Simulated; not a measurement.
Records of electronic-structure calculations.

**Hybrid functionals on random alloy of the tetragonal HfO2-TiO2 line, x = 0.3125 (96 atoms)**

The cell holds 96 atoms: 22 Hf, 64 O and 10 Ti. Its edges and angles: a = 9.995 Å, b = 9.995 Å, c = 10.296 Å, α = 90.0°, β = 90.0°, γ = 90.0°. It derives from HfO2 (tetragonal HfO2-TiO2) and TiO2, repeated 2×2×2. tetragonal HfO2-TiO2: 96 atoms, 10 of 32 Hf sites given to Ti at random, cell and internal coordinates interpolated linearly between the end members (Vegard's rule); not relaxed, displaced by a Gaussian of 0.02 A. Lattice constants are starting values near those of PBE.

- method: Kohn-Sham DFT, PBE, PAW (set soft_2), plane waves (and 4 further levels or steps)
- program: unnamed code
- settings of one run: cutoff 420 eV, 1×1×1 k-mesh, Gaussian occupations, smearing width 0.05 eV, threads 4, repeats 1×1×1, PAW set soft 2
- cost: 6 runs, 5.4 min in all on 4 threads of AMD EPYC 9B45 (Zen 5), shared host (the runs of this entry)
- notes: One k-point samples the zone, so gaps and level spacings can miss the band edges. The geometry was built by rule, was displaced at random and isn’t relaxed at this level: its force components are 0.70 eV/Å r.m.s. The host structure and its lattice constant were typed by rule, without a check against the phase diagram. The levels lack spin–orbit coupling, which is large for the heavy elements here.
- free energy per atom: -4243.0046 eV/atom
- density: 8.765 g/cm³
- pressure: 3.539 GPa
- r.m.s. force component: 0.6968 eV/Å
- spacing of highest filled and lowest empty level: 2.103 eV
- wall time of the 6 DFT runs: 5.4 min

In order of size, the gap is 2.03 eV (LDA), 2.08 eV (PBEsol), 2.10 eV (PBE), 2.43 eV (r2SCAN) and 3.60 eV (HSE06). Among the changes of functional, dispersion, potentials or spin set against this reference, functional HSE06 moves the forces most, by 81 meV/Å r.m.s. (12 %).

[Hosts, paths, dates, database ids (printed as entryN), source tags and the programs' standing remarks are cut or masked in the printed files.]
